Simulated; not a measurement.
# What other settings do to the phonons of PbC (model cell, started as CsCl type)

Wanted: the effect of changed and faulty phonon settings on PbC (model cell, started as CsCl type).

Calculated with an electronic-structure code; DFT LDA, scalar-relativistic, plane waves, PAW.

The structure was built from a prototype and need not be the compound's stable phase.

## Step 1: Set-up

It takes space group Pm-3m (No. 221, cubic). The conventional cell has a = 3.187 Å, b = 3.187 Å, c = 3.187 Å, α = 90.00°, β = 90.00°, γ = 90.00°. Pb has 8 C at 2.76 Å nearest. C has 8 Pb at 2.76 Å nearest. Farther neighbours are not listed.

## Step 2: Linear response at the zone centre

The cell comes from relaxations at this level that are not shown. The zone centre comes first: it holds the modes that light can see, as far as symmetry allows. No field response is asked, since the mesh shows no gap.

Contents of input.yaml:

```yaml
crystal:
  lattice:
    - [3.1867856418, 0.0, 0.0]
    - [0.0, 3.1867856418, 0.0]
    - [0.0, 0.0, 3.1867856418]
  atoms:
    - { symbol: Pb, position: [0.0, 0.0, 0.0] }
    - { symbol: C, position: [0.5, 0.5, 0.5] }
kpoints:
  mp_grid: { grid: [12, 12, 12] }
hamiltonian:
  xc: lda
scf:
  occupations: { method: methfessel_paxton, width: 0.15 }
output:
  eigenvalues: true
phonons:
  method: dfpt
```

On the command line:

```bash
$ dft run input.yaml --threads 4 --pin off --max-ram 7168MiB --backend cpu --events-out ev --progress --plain --runs-dir out
```

Numbers of over 12 decimals in the logs are rounded to 6 here.

The program printed:

```text
Engine: dft, aarch64-unknown-linux-gnu
Pseudopotentials: kind: paw
Pseudopotential: Pb, paw, valence charge 14, recommended cutoff 420 eV (normal), Pb.paw
Pseudopotential: C, paw, valence charge 4, recommended cutoff 420 eV (normal), C.paw
Functional definition: SPW92
  exchange = slater_x
  correlation = pw_c
Crystal: 2 atoms, lattice volume = 32.364 Å³
Basis set: ecut = 420 eV, 619 PW (Γ), exchange–correlation on 48×48×48 points (8 copies of the dense FFT grid, shifted against one another)
Bands: 13, of which v1, the nominal top of the filled ones, is band 9 counted from 1 (8 counted from 0)
Symmetry: 48 space group operations
k-points: 196 of 1728 (irreducible under 8 space group operations, time reversal used)
Non-local potential: Pb, projectors of the file, l = 0: 2, l = 1: 2, l = 2: 2, l = 3: 2
Non-local potential: C, projectors of the file, l = 0: 2, l = 1: 2, l = 2: 1
PAW form: soft (Blöchl's): semilocal exchange-correlation on the pseudo side does not see the compensation charge
PAW frozen core: Pb, regenerated for the run's functional, and the local potential with it (the file was generated under x = pbe(κ = 0.804, μ = 0.219515), c = pbe(β = 0.066725))
PAW frozen core: C, regenerated for the run's functional, and the local potential with it (the file was generated under x = pbe(κ = 0.804, μ = 0.219515), c = pbe(β = 0.066725))
PAW one-centre angular grid: Pb, 590 points (default); XC on 64 Gauss nodes
PAW one-centre angular grid: C, 110 points (default); XC on 64 Gauss nodes
Initial density: superposition of atomic densities (neutral atoms: chi_scale 0, normalization atom), corrected by the library's trained network
Initial wavefunctions: pseudopotential atomic-orbital guess
Functional: x = slater, c = lda
SCF iter   1: F=—  HF=-11840.704189 eV  |F-HF|=—  |Δ(HF+E_count)|=         —  Δρ=8.78e-3  dr2=3.56e-2  ethr=1.77e-3  ⟨swp⟩=5.6  Hψ=32956  notcnv=0  defer=111
automatic band count: the SCF goes on with 17 bands, as 13 were too few: the levels above may hold too much charge
preconditioner: auto → none  [metal: Δε(μ)=0.045 eV  Ē_g=21.038 eV  σ=0.150 eV  W_gap=0.25  n_scr=6 (ndim 8)  ℏωp=27.7 eV  f_vac=0.000  D(μ)=1.27/eV (n_scr^D=6)  sad-step TF]
SCF iter   2: F=—  HF=-11840.699035 eV  |F-HF|=—  |Δ(HF+E_count)|=   5.15e-3  S|Δr|=    0.00e0  Δρ=6.52e-3  dr2=2.16e-2  ethr=1.98e-4  ⟨swp⟩=1.0  Hψ=4900  notcnv=0  defer=109
SCF iter   3: F=—  HF=-11840.693283 eV  |F-HF|=—  |Δ(HF+E_count)|=   5.75e-3  S|Δr|=    0.00e0  Δρ=1.19e-3  dr2=2.80e-4  ethr=1.20e-4  ⟨swp⟩=1.4  Hψ=3024  notcnv=0  defer=109
SCF iter   4: F=—  HF=-11840.693301 eV  |F-HF|=—  |Δ(HF+E_count)|=   1.79e-5  S|Δr|=    0.00e0  Δρ=5.66e-4  dr2=9.38e-5  ethr=1.55e-6  ⟨swp⟩=2.0  Hψ=4629  notcnv=0  defer=109
SCF iter   5: F=—  HF=-11840.693254 eV  |F-HF|=—  |Δ(HF+E_count)|=   4.68e-5  S|Δr|=    0.00e0  Δρ=1.20e-4  dr2=4.51e-6  ethr=5.21e-7  ⟨swp⟩=2.4  Hψ=4441  notcnv=0  defer=109
SCF iter   6: F=—  HF=-11840.693253 eV  |F-HF|=—  |Δ(HF+E_count)|=   1.03e-6  S|Δr|=    0.00e0  Δρ=3.95e-5  dr2=4.77e-7  ethr=2.51e-8  ⟨swp⟩=2.1  Hψ=4648  notcnv=0  defer=109
SCF iter   7: F=—  HF=-11840.693254 eV  |F-HF|=—  |Δ(HF+E_count)|=   2.68e-7  S|Δr|=    0.00e0  Δρ=2.44e-6  dr2=1.83e-9  ethr=2.65e-9  ⟨swp⟩=2.2  Hψ=4721  notcnv=0  defer=109
SCF iter   8: F=-11840.693254 eV  HF=-11840.693254 eV  |F-HF|=1.09e-11  |Δ(HF+E_count)|=  8.66e-10  S|Δr|=    0.00e0  Δρ=1.37e-7  dr2=5.15e-12  ethr=1.00e-12  ⟨swp⟩=10.2  Hψ=22183  notcnv=0
SCF 1 converged in 8 iterations: F = -11840.693254 eV  dr2 = 5.15e-12
  greatest PAW one-centre occupation: 0.981 electrons in one spin orbital (limit 2), on the Pb atom at site 0 (counted from 0), in its partial waves of l = 2
DFPT response loops at Γ: preconditioner auto → Kerker (q_TF=auto, 2.474 Å⁻¹) (partly filled bands, converged f_vac=0.000); β = 1.00, the filter's whole step (`scf.mixing.beta` (0.50) is not read by the response loops under this deck's `scf.mixing.preconditioner`; to damp them name `kerker` or `kerker_dos`, under which they read `scf.mixing.beta`, and type it under 1.00, their step now; both keys bind the ground state too); Broyden in place of MSR1
SCF converged after 8 iterations
Stability not checked: this state was not tested for a lower state beside it, because cold or Methfessel-Paxton smearing, or corrected tetrahedra, fill the levels in a way that the test cannot read (fill_not_monotonic; see scf.lower_state_search)
Free energy (F): -11840.693254 eV
Harris-Foulkes:  -11840.693254 eV  (|F-HF|=1.09e-11)
Internal energy: -11840.692501 eV  (E = F + TS)
E sigma→0 (E₀):  -11840.693065 eV
Entropy (-TS):   -0.000753 eV (-0.376 meV/atom)
Fermi energy:    12.127672 eV
--- Per-component energies (eV) ---
  E_band       = 9.976556
  E_kinetic    = 369.774590
  E_local      = -937.512875  (includes V_loc(G=0)·N_el)
  E_nonlocal   = 383.593736
  E_hartree    = 363.787777
  E_xc         = -265.329103
  E_vxc        = -190.820277  (∫ρ·V_xc dr)
  E_paw        = -10193.101517  (= ΣΔE_a)
  E_vpaw       = -342.634248  (= ΣTr[D̂ρ^β])
  E_aug_tail   = 0.000046  (compensation charges beyond the density's cutoff)
  E_ewald      = -1561.890272
  E_core_change = -0.014881  (= ΣΔE_core)
  E_smearing   = -0.000753  (= −TS)
  E_closure    = 0.000000  (closes the sum)
  Σ components = -11840.693254   (vs F -11840.693254, Δ=0.00e0)
--- Band table (eV; the first three rows and the last of 196) ---
  k-point 0: bands = [... 5 lower, -1.8101, 8.5090, 11.3537, 11.3537, 11.3537, 20.3757, 20.3757, 21.7437, ... 4 higher]
  k-point 1: bands = [... 5 lower, -1.7055, 8.1115, 11.4432, 11.4432, 11.5117, 19.9427, 20.4168, 21.5817, ... 4 higher]
  k-point 2: bands = [... 5 lower, -1.3890, 7.1403, 11.6996, 11.6996, 11.8587, 18.9515, 20.5383, 21.1104, ... 4 higher]
  k-point 195: bands = [... 5 lower, 4.3648, 8.1621, 10.7073, 10.7073, 10.7073, 11.8549, 11.8549, 11.8549, ... 4 higher]
--- Phonons (Γ-DFPT): 2 representative perturbations + reference, on 196 of 1728 k-points (Σ response iterations 7) ---
  k mesh reduced under 8 symmetry operations, with k and −k counted as one. Each operation leaves every solved perturbation unchanged. A smaller set is not used because it would not reduce the number of displacements times k-points to solve
  ASR residual: 1.651e-4 → 0.000e0 eV/Å²; symmetrization residual: 2.050e-6 eV/Å²
  ASR residual per site (eV/Å²): 1.98e-5 1.65e-4
  Γ frequencies (cm⁻¹): -72.66 -72.66 -72.66 0.00 0.00 0.00
  non-analytic LO–TO correction: not included (Born effective charges unavailable; polar crystals: no LO–TO splitting at Γ)
```

It took 7.4 s on 4 threads of Arm Neoverse V1, shared host; peak memory 0.56 GiB; 27 s of CPU time.

The column dr2 measures how far the density is from self-consistency, as an energy; F and HF (Harris–Foulkes) agree once it is small.

This step gave:

```yaml
volume_per_atom: 16.18 Å³
gap_on_the_k_mesh: 0 eV
sum_rule_residual_before_enforcement: 1.65e-4 eV/Å²
point_group: m-3m
highest_optical_mode_at_the_zone_centre_no_lo_to_term: -72.66 cm⁻¹
lowest_optical_zone_centre_mode: -72.66 cm⁻¹
```

Patterns of degenerate modes are one choice out of their space. The modes at Γ (shares of kinetic energy by element, %) (negative means imaginary):

```tsv
mode	frequency (cm⁻¹)	symmetry	Pb %	C %
1	-72.7	T1u	5	95
2	-72.7	T1u	5	95
3	-72.7	T1u	5	95
4	0.0	acoustic	95	5
5	0.0	acoustic	95	5
6	0.0	acoustic	95	5
```

Displacements in mode 1 (-72.7 cm⁻¹), the largest set to 1:
```
Pb1  0.00  0.00 -0.06
C2   0.00  0.08  1.00
```

Before it was imposed, the acoustic sum rule was missed by 1.7e-4 eV/Å². Small misses are needed for a sound result but don't prove that mesh and cutoff are converged. The lowest optical mode is imaginary, 72.7i cm⁻¹, so the energy falls along it.

## Step 3: Response at finite wavevector

Stability and thermal properties need the whole zone. Linear response on a 4×4×4 q mesh gives force constants as far as a supercell of that size would.

input.yaml: that of step 2 with these lines changed.

```diff
@@ -18 +18,8 @@
   method: dfpt
+  qmesh: [4, 4, 4]
+  temperatures: { t_max: 1000, t_step: 50 }
+  qpath:
+    path:
+      - [[0.0, 0.0, 0.0], [0.0, 0.5, 0.0], [0.5, 0.5, 0.0], [0.0, 0.0, 0.0], [0.5, 0.5, 0.5], [0.0, 0.5, 0.0]]
+      - [[0.5, 0.5, 0.5], [0.5, 0.5, 0.0]]
+    npoints: 10
```

The program printed:

```text
[...]
Crystal: 2 atoms, lattice volume = 32.364 Å³
Basis set: ecut = 420 eV, 619 PW (Γ), exchange–correlation on 48×48×48 points (8 copies of the dense FFT grid, shifted against one another)
Bands: 13, of which v1, the nominal top of the filled ones, is band 9 counted from 1 (8 counted from 0)
Symmetry: 48 space group operations
k-points: 84 of 1728
[...]
SCF iter   1: F=—  HF=-11840.704171 eV  |F-HF|=—  |Δ(HF+E_count)|=         —  Δρ=8.78e-3  dr2=3.55e-2  ethr=1.77e-3  ⟨swp⟩=5.6  Hψ=14123  notcnv=0  defer=47
[...]
SCF iter   8: F=-11840.693254 eV  HF=-11840.693254 eV  |F-HF|=1.82e-12  |Δ(HF+E_count)|=  7.86e-10  S|Δr|=    0.00e0  Δρ=1.24e-7  dr2=4.18e-12  ethr=1.00e-12  ⟨swp⟩=10.1  Hψ=9330  notcnv=0
SCF 1 converged in 8 iterations: F = -11840.693254 eV  dr2 = 4.18e-12
[...]
iter 1 solved again at ethr=3.34e-8 eV; its pass at ethr=3.10e-3 eV (dr2=6.02e-6 eV) is discarded
SCF iter   1: F=—  HF=-11840.693255 eV  |F-HF|=—  |Δ(HF+E_count)|=         —  Δρ=1.69e-7  dr2=7.69e-12  ethr=3.34e-8  ⟨swp⟩=3.4  Hψ=9495  notcnv=0
eigensolver tolerance schedule: the retry pair's looser diagonalisation over-reported the residual by 782393.37 of it (diagonalisation noise at an unbounded share of the residual, at the tolerance the schedule requests for it); recorded, not acted on — ethr = c·dr2/N_el stays at c = 1.0e-1
[...]
SCF iter   2: F=—  HF=-11840.693254 eV  |F-HF|=—  |Δ(HF+E_count)|=   8.65e-7  S|Δr|=    0.00e0  Δρ=1.04e-7  dr2=1.66e-12  ethr=1.00e-12  ⟨swp⟩=7.5  Hψ=5290  notcnv=0
SCF iter   3: F=-11840.693254 eV  HF=-11840.693254 eV  |F-HF|=3.64e-12  |Δ(HF+E_count)|=  1.82e-12  S|Δr|=    0.00e0  Δρ=5.49e-8  dr2=4.38e-13  ethr=1.00e-12  ⟨swp⟩=1.0  Hψ=2531  notcnv=0
SCF 2 converged in 3 iterations: F = -11840.693254 eV  dr2 = 4.38e-13
phonons: the bands overlap, so this run is a metal and interpolates without the dipole-dipole term. If the crystal is really an insulator or semiconductor, its LO-TO splitting is missing
NSCF: frozen V_eff on 84 k-points
WARN: eigensolver did not converge in 2 slots of this pass, the one above among them; of largest residual over every band (k=81): 1 band(s) unlocked (lowest unlocked band 16, counted from 0; max residual 1.29e-3 eV among the unlocked bands, 1.29e-3 eV over every band); of lowest unlocked band (k=80): band 16
[...]
DFPT response loops at q = (0, 0, 0) (fractional): preconditioner auto → Kerker (q_TF=auto, 2.474 Å⁻¹) (partly filled bands, converged f_vac=0.000); β = 1.00, the filter's whole step (`scf.mixing.beta` (0.50) is not read by the response loops under this deck's `scf.mixing.preconditioner`; to damp them name `kerker` or `kerker_dos`, under which they read `scf.mixing.beta`, and type it under 1.00, their step now; both keys bind the ground state too); Broyden in place of MSR1
[...]
SCF converged after 8 iterations
[...]
Free energy (F): -11840.693254 eV
[...]
Internal energy: -11840.692501 eV  (E = F + TS)
E sigma→0 (E₀):  -11840.693065 eV
Entropy (-TS):   -0.000753 eV (-0.376 meV/atom)
Fermi energy:    12.127672 eV
[...]
--- Band table (eV; the first three rows and the last of 84) ---
  k-point 0: bands = [... 5 lower, -1.8101, 8.5090, 11.3537, 11.3537, 11.3537, 20.3757, 20.3757, 21.7437, ... 4 higher]
  k-point 1: bands = [... 5 lower, -1.7055, 8.1115, 11.4432, 11.4432, 11.5117, 19.9427, 20.4168, 21.5817, ... 4 higher]
  k-point 2: bands = [... 5 lower, -1.3890, 7.1403, 11.6996, 11.6996, 11.8587, 18.9515, 20.5383, 21.1104, ... 4 higher]
  k-point 83: bands = [... 5 lower, 4.3648, 8.1621, 10.7073, 10.7073, 10.7073, 11.8549, 11.8549, 11.8549, ... 4 higher]
--- Phonons (Γ-DFPT): 2 representative perturbations + reference (Σ response iterations 7) ---
  ASR residual: 1.485e-4 → 0.000e0 eV/Å²; symmetrization residual: 2.120e-6 eV/Å²
  ASR residual per site (eV/Å²): 2.28e-5 1.48e-4
  Γ frequencies (cm⁻¹): -72.66 -72.66 -72.66 0.00 0.00 0.00
--- Phonons (arbitrary-q DFPT): 10 irreducible q on the 4×4×4 mesh ---
  q = [0.0000, 0.0000, 0.0000] (star 1, of the zone-centre solve; hermiticity 1.92e-5, symmetrization 1.53e-11): -72.66 -72.66 -72.66 -0.00 0.00 0.00
  q = [0.0000, 0.0000, 0.2500] (star 6, 4 solved perturbations in 1848 linear systems a pass and spin channel, the states on 588 of 1728 k-point pairs; hermiticity 5.98e-7, symmetrization 2.63e-12): -27.99 -27.99 69.27 86.79 86.79 87.01
[...]
q = [0.0000, 0.2500, -0.5000] (star 12, 6 solved perturbations on 588 of 1728 k-point pairs; hermiticity 2.45e-7, symmetrization 4.01e-14): -107.91 -63.11 -46.87 71.90 80.71 118.55
[...]
sum rule: each row above includes the acoustic sum rule's correction from the zone centre's row sums; it moved no ω² by more than (1.83 cm⁻¹)²
  mesh force constants: q→R imaginary residual 1.56e-19; ASR residual 1.485e-4 → 0.000e0 eV/Å²; symmetrization residual 3.553e-15 eV/Å²
  interpolated dispersion: 62 rows × 6 modes
  density of states and harmonic sums: on the 20×20×20 q-mesh, interpolated from the force constants of a 4×4×4 supercell (no non-analytic term)
  largest difference from the sums on the solved wave vectors: F 9.16e-2 eV, S 1.05e-4 and C_V 2.81e-5 eV/K
  zero-point energy: 0.017945 eV/cell   skipped modes (ω ≤ 0): 685, of them read as no rigid motion or as one in doubt: 682 (2.467e0 modes/cell left out, lowest -252.58 cm⁻¹)   left out of the sums: 4.11e-1 of the cell's modes: C_V's classical limit lies that fraction below 3 k_B per atom; for a crystal, a wire or a layer, F and S can be off by more, and a phonons.interpolated_qmesh denser along its periods is the remedy for the sampling
```

The job ended after 3 min (4 threads; peak memory 1.4 GiB).

Numbers from this step:

```
sum-rule residual before enforcement                    : 1.48e-4 eV/Å²
lowest frequency on the path                            : -249.8 cm⁻¹
highest frequency on the path or at a solved wavevector : 145.6 cm⁻¹
lowest mode on the q mesh (acoustic modes at Γ apart)   : -249.8 cm⁻¹
```

Frequencies (cm⁻¹) solved at each irreducible wavevector; negative means imaginary. Frequencies by wavevector, by row:

```tsv
q in reciprocal lattice units	star	mode 1	mode 2	mode 3	mode 4	mode 5	mode 6
0 0 0	1	-72.7	-72.7	-72.7	0	0	0
0 0 0.25	6	-28	-28	69.3	86.8	86.8	87
0 0 -0.5	3	-36.6	-36.6	106.5	116	134.8	134.8
0 0.25 0.25	12	-145.8	-136.9	-133.3	-36.7	75.8	85.9
0 0.25 -0.5	12	-107.9	-63.1	-46.9	71.9	80.7	118.5
0 -0.5 -0.5	3	-186.4	-58.1	111.1	111.1	125.2	125.2
0.25 0.25 0.25	8	-249.8	-23.2	-23.2	75.2	75.2	77.4
0.25 0.25 -0.5	12	-247.2	-108.8	64.7	69.9	112.6	131.5
0.25 -0.5 -0.5	6	-211.7	60.4	107.8	107.8	143.3	143.3
-0.5 -0.5 -0.5	1	65.6	65.6	65.6	101.1	101.1	101.1
```

Symmetry leaves 10 wavevectors to solve. The lowest mode among them, the acoustic zeros apart, lies at q = (0.25, 0.25, 0.25) and is imaginary, 249.8i cm⁻¹, so the energy falls along it.

## Step 4: Test: finite displacements in the unit cell alone

The change under test: finite displacements in the unit cell alone. Against the base run the input also has a cap on SCF iterations.

input.yaml, the sections that differ from step 3:

```yaml
scf:
  occupations: { method: methfessel_paxton, width: 0.15 }
  max_iter: 90
phonons:
  method: fd
# crystal, kpoints, hamiltonian, output: as in step 3
```

The program printed:

```text
Error: invalid value for `phonons.supercell`: required by the finite-displacement method on a deck with neither qmesh nor qpoints — the diagonal repeat sets the real-space truncation of the force constants; set supercell: [n1, n2, n3], or qmesh: [n1, n2, n3] to solve the wavevectors of that mesh each in its own smallest supercell, or method: dfpt for the supercell-free response
```

The job ended after 0.01 s (4 threads; peak memory 0.15 GiB).

The input was rejected at the start.

The program's message: “Error: invalid value for `phonons.supercell`: required by the finite-displacement method on a deck with neither qmesh nor qpoints — the diagonal repeat sets the real-space truncation of the force cons …”

The fault put into the input: finite displacements without a supercell.

## Step 5: Test: Fermi-Dirac smearing 0.25 eV

The change under test: Fermi-Dirac smearing 0.25 eV. Smearing changes how the states near the Fermi level or the gap screen a displacement. Against the base run the input also has a 2×2×2 q mesh.

input.yaml, the sections that differ from step 4:

```yaml
scf:
  occupations: { method: fermi_dirac, width: 0.25 }
phonons:
  method: dfpt
  qmesh: [2, 2, 2]
  temperatures: { t_max: 1000, t_step: 50 }
  qpath:
    path:
      - [[0.0, 0.0, 0.0], [0.0, 0.5, 0.0], [0.5, 0.5, 0.0], [0.0, 0.0, 0.0], [0.5, 0.5, 0.5], [0.0, 0.5, 0.0]]
      - [[0.5, 0.5, 0.5], [0.5, 0.5, 0.0]]
    npoints: 10
# crystal, kpoints, hamiltonian, output: as in step 4
```

The program printed:

```text
band count auto-derived: 14 (N_el = 18.0; filled up to band 9; 13 by the electrons, moments and atoms)
[...]
Crystal: 2 atoms, lattice volume = 32.364 Å³
Basis set: ecut = 420 eV, 619 PW (Γ), exchange–correlation on 48×48×48 points (8 copies of the dense FFT grid, shifted against one another)
Bands: 14, of which v1, the nominal top of the filled ones, is band 9 counted from 1 (8 counted from 0)
Symmetry: 48 space group operations
k-points: 84 of 1728
[...]
SCF iter   1: F=—  HF=-11840.830002 eV  |F-HF|=—  |Δ(HF+E_count)|=         —  Δρ=7.68e-3  dr2=2.43e-2  ethr=1.77e-3  ⟨swp⟩=5.3  Hψ=6335  notcnv=0
[...]
SCF iter   8: F=-11840.821961 eV  HF=-11840.821961 eV  |F-HF|=5.46e-12  |Δ(HF+E_count)|=  9.09e-12  Δρ=2.87e-8  dr2=2.05e-13  ethr=1.00e-12  ⟨swp⟩=7.2  Hψ=6533  notcnv=0
SCF 1 converged in 8 iterations: F = -11840.821961 eV  dr2 = 2.05e-13
[...]
SCF iter   7: F=-11840.821961 eV  HF=-11840.821961 eV  |F-HF|=7.28e-12  |Δ(HF+E_count)|=  1.82e-12  Δρ=1.01e-10  dr2=2.56e-18  ethr=1.00e-12  ⟨swp⟩=2.6  Hψ=4378  notcnv=0
SCF 2 converged in 7 iterations: F = -11840.821961 eV  dr2 = 2.56e-18
[...]
SCF converged after 8 iterations
Free energy (F): -11840.821961 eV
[...]
Internal energy: -11840.560947 eV  (E = F + TS)
E sigma→0 (E₀):  -11840.691454 eV
Entropy (-TS):   -0.261014 eV (-130.507 meV/atom)
Fermi energy:    12.145198 eV
[...]
--- Band table (eV; the first three rows and the last of 84) ---
  k-point 0: bands = [... 5 lower, -1.8047, 8.5246, 11.3730, 11.3730, 11.3730, 20.3752, 20.3752, 21.7513, ... 1 higher]
  k-point 1: bands = [... 5 lower, -1.7000, 8.1266, 11.4627, 11.4627, 11.5302, 19.9480, 20.4163, 21.5887, ... 1 higher]
  k-point 2: bands = [... 5 lower, -1.3833, 7.1540, 11.7201, 11.7201, 11.8759, 18.9614, 20.5382, 21.1157, ... 1 higher]
  k-point 83: bands = [... 5 lower, 4.3932, 8.1523, 10.7273, 10.7273, 10.7273, 11.8495, 11.8495, 11.8495, ... 1 higher]
[...]
ASR residual: 1.078e-4 → 0.000e0 eV/Å²; symmetrization residual: 2.923e-6 eV/Å²
  ASR residual per site (eV/Å²): 1.71e-5 1.08e-4
  Γ frequencies (cm⁻¹): -86.82 -86.82 -86.82 0.00 0.00 0.00
--- Phonons (arbitrary-q DFPT): 4 irreducible q on the 2×2×2 mesh ---
[...]
interpolated dispersion: 62 rows × 6 modes
[...]
```

Wall time 35 s (4 threads); peak memory 0.7 GiB; 2.2 min of CPU time.

Numbers from this step:

* sum-rule residual before enforcement: 1.08e-4 eV/Å²
* lowest frequency on the path: -236.4 cm⁻¹
* highest frequency on the path or at a solved wavevector: 173.0 cm⁻¹
* highest optical mode at the zone centre (no LO-TO term): -86.82 cm⁻¹
* lowest optical zone-centre mode: -86.82 cm⁻¹
* lowest mode on the q mesh (acoustic modes at Γ apart): -236.4 cm⁻¹

(Continued in part 2 of 2.)

[Logs are printed without paths, hosts, clocks, repeated set-up lines and the standing remarks that a program may print on its own settings, such as how far it seeks lower states.]

[Hosts, paths, dates, database ids (printed as entryN), source tags and the programs' standing remarks are cut or masked in the printed files.]
